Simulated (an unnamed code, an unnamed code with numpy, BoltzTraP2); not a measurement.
**Strain and the band edges of KScTe2 (invented, CuAu-ordered zincblende type)**

What does a small strain do to the gap and valleys of KScTe2 (invented, CuAu-ordered zincblende type)? The cell was relaxed beforehand at this level; its volume lies 22.3 % under that of the starting entry.

Calculated with the unnamed code; DFT LDA, scalar-relativistic, plane waves, PAW.

This is a report of a sequence of runs, with most program output left out.

### 1. The starting structure

The structure is tetragonal, space group P-4m2 (No. 115). Conventional cell: a = 4.523 Å, b = 4.523 Å, c = 7.972 Å, α = 90.00°, β = 90.00°, γ = 90.00°. Nearest to K lie 4 Te at 3.33 Å. Nearest to Sc lie 4 Te at 2.74 Å. Nearest to Te lie 2 Sc at 2.74 Å and 2 K at 3.33 Å. Farther neighbours and most contacts between anions are not listed.

### 2. Tighter thresholds

The runs that follow take small differences, which need a base closer to rest than an ordinary relaxation gives.

input.yaml reads:

```yaml
crystal:
  lattice:
    - [4.5234738836, 0.0, 0.0]
    - [0.0, 4.5234738836, 0.0]
    - [0.0, 0.0, 7.9720052856]
  atoms:
    - { symbol: K, position: [0.0, 0.0, 0.0] }
    - { symbol: Sc, position: [0.5, 0.5, 0.5] }
    - { symbol: Te, position: [0.0, 0.5, 0.3057949497] }
    - { symbol: Te, position: [0.5, 0.0, 0.6942050503] }
kpoints:
  mp_grid: { grid: [6, 6, 4] }
hamiltonian:
  xc: lda
scf:
  occupations: { method: fixed }
output:
  forces: true
  stress: true
  eigenvalues: true
  write_density: true
  write_potential: true
  elf: true
  volumetric_format: npy
relax:
  adjacent_minimum: "off"
  f_tol: 0.001
  max_steps: 60
  cell: { stress_tol: 0.01 }
```

Command:

```console
dft run input.yaml --threads 2 --pin off --max-ram 5120MiB --backend cpu --events-out ev --progress --plain --runs-dir out
```

The job ended after 26 s (2 threads of Arm Neoverse V2, shared host; peak memory 0.45 GiB; 52 s of CPU time).

Little changed from the start: no atom moved by 0.005 Å and no cell edge by 0.1 %.

Numbers from this step:

```yaml
free_energy: -17243.5691 eV
pressure: 0.002670 GPa
energy_per_atom: -4310.8923 eV
volume_per_atom: 40.76 Å³
vbm_k: 0, 0, 0
cbm_k: -0.5, -0.5, 0
gap_on_the_ground_state_mesh: 1.758 eV
direct_gap_on_the_ground_state_mesh: 2.092 eV
```

### 3. Curvature at the band edges

The curvature is taken from levels at small steps around each extremum, in 13 directions and at two step lengths.

input.yaml reads:

```yaml
crystal:
  lattice:
    - [4.5215102963, 0.0, 0.0]
    - [0.0, 4.5215102963, 0.0]
    - [0.0, 0.0, 7.9754461903]
  atoms:
    - { symbol: K, position: [0.0, 0.0, 0.0] }
    - { symbol: Sc, position: [0.5, 0.5, 0.5] }
    - { symbol: Te, position: [0.0, 0.5, 0.3057831796] }
    - { symbol: Te, position: [0.5, 0.0, 0.6942168204] }
kpoints:
  mp_grid: { grid: [6, 6, 4] }
hamiltonian:
  xc: lda
scf:
  occupations: { method: gaussian, width: 0.01 }
  n_extra_bands: 10
output:
  eigenvalues: true
  eigenstates:
    kpoints:
      - [-0.5, -0.5, 0.0]
      - [-0.494243034, -0.5, 0.0]
      - [-0.5, -0.494243034, 0.0]
      - [-0.5, -0.5, 0.010154653]
      - [-0.495929211, -0.495929211, 0.0]
      - [-0.495929211, -0.504070789, 0.0]
      - [-0.495929211, -0.5, 0.007180424]
      - [-0.495929211, -0.5, -0.007180424]
      [... 151 more points cut here ...]
checkpoint:
  read: start.run
  write: ck
  compress: false
  write_wavefunctions: false
  write_every: 100000
```

Wall time 37 s (2 threads); peak memory 0.68 GiB.

This step gave:

- gap: 1.758 eV
- least direct gap at the extrema: 2.092 eV

Principal masses from central differences at 0.008 and 0.03 1/Å; none where several bands meet, where no mass tensor could be fitted or where the gap at the point is too small for a parabola. Band extrema:

| band | point | k1 | k2 | k3 | valleys in the zone | degeneracy | E - E_VBM (eV) | direct gap there (eV) | m1 (m_e) | m2 (m_e) | m3 (m_e) | DOS mass of one valley (m_e) | conductivity mass (m_e) | non-parabolicity (1/eV) |
| --- | --- | --- | --- | --- | --- | --- | --- | --- | --- | --- | --- | --- | --- | --- |
| conduction | M | -0.5 | -0.5 | 0 | 1 | 2 | 1.758 | 2.092 | - | - | - | - | - | - |
| conduction | Z | 0 | 0 | -0.5 | 1 | 1 | 2.105 | 2.12 | 2.41 | 2.41 | 4.09 | 2.87 | 2.79 | - |
| valence | Γ | 0 | 0 | 0 | 1 | 2 | 0 | 2.151 | - | - | - | - | - | - |

The refined gap is 1.758 eV, within a few meV of the value on the ground-state mesh. Spin–orbit coupling is left out, and with these heavy atoms it can move the edges and change the masses.

### 4. Strained cell: uniform, +0.5 %

Uniform scaling of the cell gives the volume potentials and the stiffness against it.

The cell differs from the one that the last finished run ended in (a 4.522 → 4.544 Å, b 4.522 → 4.544 Å, c 7.975 → 8.015 Å).

input.yaml reads:

```yaml
crystal:
  lattice:
    - [4.5441178478, 0.0, 0.0]
    - [0.0, 4.5441178478, 0.0]
    - [0.0, 0.0, 8.0153234212]
  atoms:
    - { symbol: K, position: [0.0, 0.0, 0.0] }
    - { symbol: Sc, position: [0.5, 0.5, 0.5] }
    - { symbol: Te, position: [0.0, 0.5, 0.3057831796] }
    - { symbol: Te, position: [0.5, 0.0, 0.6942168204] }
kpoints:
  mp_grid: { grid: [6, 6, 4] }
hamiltonian:
  xc: lda
scf:
  occupations: { method: gaussian, width: 0.01 }
  n_extra_bands: 8
output:
  forces: true
  stress: true
  eigenvalues: true
  eigenstates: { kpoints: [[0.5, 0.5, 0.0], [0.0, 0.0, 0.5], [0.0, 0.0, 0.0]] }
  write_potential: true
  volumetric_format: npy
relax:
  adjacent_minimum: "off"
  f_tol: 0.002
  max_steps: 30
```

Wall time 20 s (2 threads); peak memory 0.46 GiB; 39 s of CPU time.

Step by step:

| step | energy less that of the first step (eV) | largest force component (eV/Å) |
| --- | --- | --- |
| 1 | 0.0000 | 0.0654 |
| 2 | -0.0007 | 0.0178 |
| 3 | -0.0007 | 0.0000 |

Forces are held to the 8 operations that the run works with; a distortion that breaks them can't arise in this run.

The atoms that moved most (Å):

| atom | dx | dy | dz | length |
| --- | --- | --- | --- | --- |
| Te4 | 0.000 | 0.000 | -0.011 | 0.011 |
| Te3 | 0.000 | 0.000 | 0.011 | 0.011 |

The relaxed structure:

```
K Sc Te
1.0
     4.54412    0.00000    0.00000
     0.00000    4.54412    0.00000
     0.00000    0.00000    8.01532
K Sc Te
1 1 2
Direct
  0.00000 0.00000 0.00000
  0.50000 0.50000 0.50000
  0.00000 0.50000 0.30716
  0.50000 0.00000 0.69284
```

From the run's Fermi level; bands 1 to 26 are filled. Levels at the listed points:

| k1 | k2 | k3 | band 24 (eV) | band 25 (eV) | band 26 (eV) | band 27 (eV) | band 28 (eV) | band 29 (eV) |
| --- | --- | --- | --- | --- | --- | --- | --- | --- |
| 0.5 | 0.5 | 0 | -1.625 | -1.625 | -1.2 | 0.8801 | 0.8801 | 1.423 |
| 0 | 0 | 0.5 | -1.992 | -0.8931 | -0.8931 | 1.218 | 1.447 | 1.661 |
| 0 | 0 | 0 | -1.981 | -0.8801 | -0.8801 | 1.263 | 1.446 | 1.738 |

The pressure is -0.34 GPa.

### 5. Strained cell: uniform, -0.5 %

The opposite sign, so that central differences cancel the even orders.

The cell differs from the one that the last finished run ended in (a 4.544 → 4.499 Å, b 4.544 → 4.499 Å, c 8.015 → 7.936 Å).

input.yaml, as its differences from that of step 4:

```diff
@@ -2,5 +2,5 @@
   lattice:
-    - [4.5441178478, 0.0, 0.0]
-    - [0.0, 4.5441178478, 0.0]
-    - [0.0, 0.0, 8.0153234212]
+    - [4.4989027448, 0.0, 0.0]
+    - [0.0, 4.4989027448, 0.0]
+    - [0.0, 0.0, 7.9355689593]
   atoms:
```

The job ended after 24 s (2 threads; peak memory 0.46 GiB; 47 s of CPU time).

The steps of the relaxation:

| step | energy less that of the first step (eV) | largest force component (eV/Å) |
| --- | --- | --- |
| 1 | 0.0000 | 0.0696 |
| 2 | -0.0007 | 0.0248 |
| 3 | -0.0008 | 0.0001 |
| 4 | -0.0008 | 0.0001 |

Forces are held to the 8 operations that the run works with; a distortion that breaks them can't arise in this run.

The atoms that moved most (Å):

| atom | dx | dy | dz | length |
| --- | --- | --- | --- | --- |
| Te3 | 0.000 | 0.000 | -0.011 | 0.011 |
| Te4 | 0.000 | 0.000 | 0.011 | 0.011 |

Final coordinates:

```xyz
4
Lattice="4.4989 0.0000 0.0000 0.0000 4.4989 0.0000 0.0000 0.0000 7.9356" Properties=species:S:1:pos:R:3 pbc="T T T"
K     0.0000    0.0000    0.0000
Sc    2.2495    2.2495    3.9678
Te    0.0000    2.2495    2.4156
Te    2.2495    0.0000    5.5199
```

From the run's Fermi level; bands 1 to 26 are filled. Levels at the listed points:

| k1 | k2 | k3 | band 24 (eV) | band 25 (eV) | band 26 (eV) | band 27 (eV) | band 28 (eV) | band 29 (eV) |
| --- | --- | --- | --- | --- | --- | --- | --- | --- |
| 0.5 | 0.5 | 0 | -1.639 | -1.639 | -1.226 | 0.8778 | 0.8778 | 1.484 |
| 0 | 0 | 0.5 | -1.986 | -0.8944 | -0.8944 | 1.234 | 1.486 | 1.662 |
| 0 | 0 | 0 | -1.99 | -0.8778 | -0.8778 | 1.28 | 1.486 | 1.817 |

The pressure is 0.37 GPa.

### 6. Strained cell: along x, +0.5 %

A stretch along x gives the potentials and stresses for that axis.

The cell differs from the one that the last finished run ended in (a 4.499 → 4.544 Å, b 4.499 → 4.522 Å, c 7.936 → 7.975 Å).

input.yaml, as its differences from that of step 5:

```diff
@@ -2,5 +2,5 @@
   lattice:
-    - [4.4989027448, 0.0, 0.0]
-    - [0.0, 4.4989027448, 0.0]
-    - [0.0, 0.0, 7.9355689593]
+    - [4.5441178478, 0.0, 0.0]
+    - [0.0, 4.5215102963, 0.0]
+    - [0.0, 0.0, 7.9754461903]
   atoms:
```

Elapsed: 38 s, on 2 threads; peak memory 0.52 GiB.

The steps of the relaxation:

| step | energy less that of the first step (eV) | largest force component (eV/Å) |
| --- | --- | --- |
| 1 | 0.0000 | 0.0598 |
| 2 | -0.0002 | 0.0490 |
| 3 | -0.0003 | 0.0015 |
| 4 | -0.0003 | 0.0015 |

The run keeps the 4 symmetry operations that it works with, so distortions that break them were not tested.

The relaxed structure:

```
K Sc Te
1.0
     4.54412    0.00000    0.00000
     0.00000    4.52151    0.00000
     0.00000    0.00000    7.97545
K Sc Te
1 1 2
Cartesian
  0.0000 0.0000 -0.0021
  2.2721 2.2608 3.9837
  0.0000 2.2608 2.4460
  2.2721 0.0000 5.5355
```

From the run's Fermi level; bands 1 to 26 are filled. Levels at the listed points:

| k1 | k2 | k3 | band 24 (eV) | band 25 (eV) | band 26 (eV) | band 27 (eV) | band 28 (eV) | band 29 (eV) |
| --- | --- | --- | --- | --- | --- | --- | --- | --- |
| 0.5 | 0.5 | 0 | -1.639 | -1.626 | -1.209 | 0.8711 | 0.8765 | 1.432 |
| 0 | 0 | 0.5 | -1.987 | -0.92 | -0.8853 | 1.218 | 1.452 | 1.668 |
| 0 | 0 | 0 | -1.99 | -0.9061 | -0.8711 | 1.268 | 1.452 | 1.763 |

First to last step the energy falls by 0.000 eV; the largest move, 0.007 Å, is that of Te3.

### 7. Strained cell: along x, -0.5 %

The same strain reversed: the difference of the two runs gives the linear term.

The cell differs from the one that the last finished run ended in (a 4.544 → 4.499 Å).

input.yaml, as its differences from that of step 6:

```diff
@@ -2,3 +2,3 @@
   lattice:
-    - [4.5441178478, 0.0, 0.0]
+    - [4.4989027448, 0.0, 0.0]
     - [0.0, 4.5215102963, 0.0]
```

It took 37 s on 2 threads; peak memory 0.51 GiB; 73 s of CPU time.

The steps of the relaxation:

| step | energy less that of the first step (eV) | largest force component (eV/Å) |
| --- | --- | --- |
| 1 | 0.0000 | 0.0635 |
| 2 | -0.0002 | 0.0531 |
| 3 | -0.0004 | 0.0014 |
| 4 | -0.0004 | 0.0015 |

Forces are held to the 4 operations that the run works with; a distortion that breaks them can't arise in this run.

The relaxed structure:

```
K Sc Te
1.0
     4.49890    0.00000    0.00000
     0.00000    4.52151    0.00000
     0.00000    0.00000    7.97545
K Sc Te
1 1 2
Direct
  0.00000 0.00000 0.00027
  0.50000 0.50000 0.50050
  0.00000 0.50000 0.30485
  0.50000 0.00000 0.69439
```

From the run's Fermi level; bands 1 to 26 are filled. Levels at the listed points:

| k1 | k2 | k3 | band 24 (eV) | band 25 (eV) | band 26 (eV) | band 27 (eV) | band 28 (eV) | band 29 (eV) |
| --- | --- | --- | --- | --- | --- | --- | --- | --- |
| 0.5 | 0.5 | 0 | -1.654 | -1.641 | -1.233 | 0.8665 | 0.8719 | 1.459 |
| 0 | 0 | 0.5 | -1.981 | -0.9175 | -0.8821 | 1.218 | 1.466 | 1.642 |
| 0 | 0 | 0 | -1.985 | -0.9022 | -0.8665 | 1.26 | 1.465 | 1.776 |

### 8. Strained cell: along z, +0.5 %

A stretch along z gives the potentials and stresses for that axis.

The cell differs from the one that the last finished run ended in (a 4.499 → 4.522 Å, c 7.975 → 8.015 Å).

input.yaml, as its differences from that of step 7:

```diff
@@ -2,5 +2,5 @@
   lattice:
-    - [4.4989027448, 0.0, 0.0]
+    - [4.5215102963, 0.0, 0.0]
     - [0.0, 4.5215102963, 0.0]
-    - [0.0, 0.0, 7.9754461903]
+    - [0.0, 0.0, 8.0153234212]
   atoms:
```

Wall time 19 s (2 threads); peak memory 0.46 GiB; 38 s of CPU time.

From the run's Fermi level; bands 1 to 26 are filled. Levels at the listed points:

| k1 | k2 | k3 | band 24 (eV) | band 25 (eV) | band 26 (eV) | band 27 (eV) | band 28 (eV) | band 29 (eV) |
| --- | --- | --- | --- | --- | --- | --- | --- | --- |
| 0.5 | 0.5 | 0 | -1.64 | -1.64 | -1.224 | 0.8759 | 0.8759 | 1.45 |
| 0 | 0 | 0.5 | -1.986 | -0.8902 | -0.8902 | 1.218 | 1.46 | 1.636 |
| 0 | 0 | 0 | -1.99 | -0.8759 | -0.8759 | 1.256 | 1.459 | 1.752 |

### 9. Strained cell: along z, -0.5 %

The cell differs from the one that the last finished run ended in (c 8.015 → 7.936 Å).

input.yaml, as its differences from that of step 8:

```diff
@@ -4,3 +4,3 @@
     - [0.0, 4.5215102963, 0.0]
-    - [0.0, 0.0, 8.0153234212]
+    - [0.0, 0.0, 7.9355689593]
   atoms:
```

The job ended after 19 s (2 threads; peak memory 0.46 GiB; 38 s of CPU time).

From the run's Fermi level; bands 1 to 26 are filled. Levels at the listed points:

| k1 | k2 | k3 | band 24 (eV) | band 25 (eV) | band 26 (eV) | band 27 (eV) | band 28 (eV) | band 29 (eV) |
| --- | --- | --- | --- | --- | --- | --- | --- | --- |
| 0.5 | 0.5 | 0 | -1.625 | -1.625 | -1.202 | 0.8824 | 0.8824 | 1.456 |
| 0 | 0 | 0.5 | -1.991 | -0.8974 | -0.8974 | 1.234 | 1.473 | 1.688 |
| 0 | 0 | 0 | -1.983 | -0.8824 | -0.8824 | 1.287 | 1.472 | 1.803 |

### 10. Deformation potentials

Levels of different cells share no zero. Differences between bands need none; single edges are taken against the potential at the nuclei and a deep semicore band.

This step: DFT LDA, scalar-relativistic, plane waves, PAW (unnamed code with numpy post-processing).

Numbers from this step:

```yaml
modulus_for_uniform_scaling_voigt: 23.4 GPa
conduction_volume_potential: 1.935 eV, from the deepest semicore band
valence_volume_potential: 1.782 eV, from the deepest semicore band
longitudinal_constants: 30, 30, 39.7 GPa, along x, y and z of the run's Cartesian frame, ions relaxed
effective_acoustic_potentials: 2.07, 3.62 eV, electrons and holes, as the scattering model takes them: the volume part, with a shear part where a uniaxial potential or b and d were obtained; below cubic symmetry the r.m.s. over the strain directions that were run, each counted once
bulk_modulus: 21.5 GPa
volume_deformation_potential_of_the_gap: 0.153 eV, dE_gap/dlnV
pressure_coefficient_of_the_gap: -39.5 meV/GPa
```

Central differences at +-0.005; hydro per unit volume strain; mean over a degenerate set; potential at the nuclei: smooth potential under a Gaussian of 0.2 Å, mean over atoms; neither reference gives absolute potentials. Deformation, by row:

| strain | band | point | kx (Å⁻¹) | ky (Å⁻¹) | kz (Å⁻¹) | dE/d(strain), from the electrostatic potential at the nuclei (eV) | the same from the deepest semicore band (eV) | lowest branch less the mean (eV) | highest branch less the mean (eV) |
| --- | --- | --- | --- | --- | --- | --- | --- | --- | --- |
| hydro | conduction | M | -0.695 | -0.695 | 0 | 1.36 | 1.935 | 0 | 0 |
| hydro | conduction | Z | 0 | 0 | -0.394 | 0.76 | 1.336 | - | - |
| hydro | valence | Γ | 0 | 0 | 0 | 1.207 | 1.782 | 0 | 0 |
| xx | conduction | M | -0.695 | -0.695 | 0 | 0.863 | 1.716 | -0.539 | 0.539 |
| xx | conduction | Z | 0 | 0 | -0.394 | 0.485 | 1.338 | - | - |
| xx | valence | Γ | 0 | 0 | 0 | -0.026 | 0.827 | -3.531 | 3.531 |
| zz | conduction | M | -0.695 | -0.695 | 0 | 2.357 | 2.303 | 0 | 0 |
| zz | conduction | Z | 0 | 0 | -0.394 | 1.37 | 1.316 | - | - |
| zz | valence | Γ | 0 | 0 | 0 | 3.66 | 3.606 | 0 | 0 |

One per cent more volume, by uniform scaling, moves the gap of 1.76 eV by +2 meV.

### 11. Outcome

```
modulus for uniform scaling (Voigt)     : 23.4 GPa
conduction volume potential             : 1.935 eV, from the deepest semicore band
valence volume potential                : 1.782 eV, from the deepest semicore band
longitudinal constants                  : 30, 30, 39.7 GPa, along x, y and z of the run's Cartesian frame, ions relaxed
effective acoustic potentials           : 2.07, 3.62 eV, electrons and holes, as the scattering model takes them: the volume part, with a shear part where a uniaxial potential or b and d were obtained; below cubic symmetry the r.m.s. over the strain directions that were run, each counted once
bulk modulus                            : 21.5 GPa
volume deformation potential of the gap : 0.153 eV, dE_gap/dlnV
pressure coefficient of the gap         : -39.5 meV/GPa
```

**Reading.** The gap changes by 0.15 eV per unit of uniform volume strain, and by -40 meV per GPa of hydrostatic pressure. The gap hardly moves with uniform scaling of the cell. Pressure strains the axes unevenly, so the pressure coefficient follows from the strain along each axis and is not the volume potential over the bulk modulus. Differences between bands need no reference. Shifts of a single edge depend on the reference, and neither one used here is absolute. Spin–orbit coupling is left out, which can shift and split bands of the heavier elements. The structure was built on a prototype and is not known to exist; its stability against other structures was not tested. Below cubic symmetry pressure strains the axes unequally, so the pressure coefficient is built from the potentials along the axes and differs from −a/B.

[Launcher and loader lines and one remark on files are left out of these logs.]

[Logs are printed without paths, hosts, clocks, repeated set-up lines and the standing remarks that a program may print on its own settings, such as how far it seeks lower states.]

[Hosts, paths, dates, database ids (printed as entryN), source tags and the programs' standing remarks are cut or masked in the printed files.]
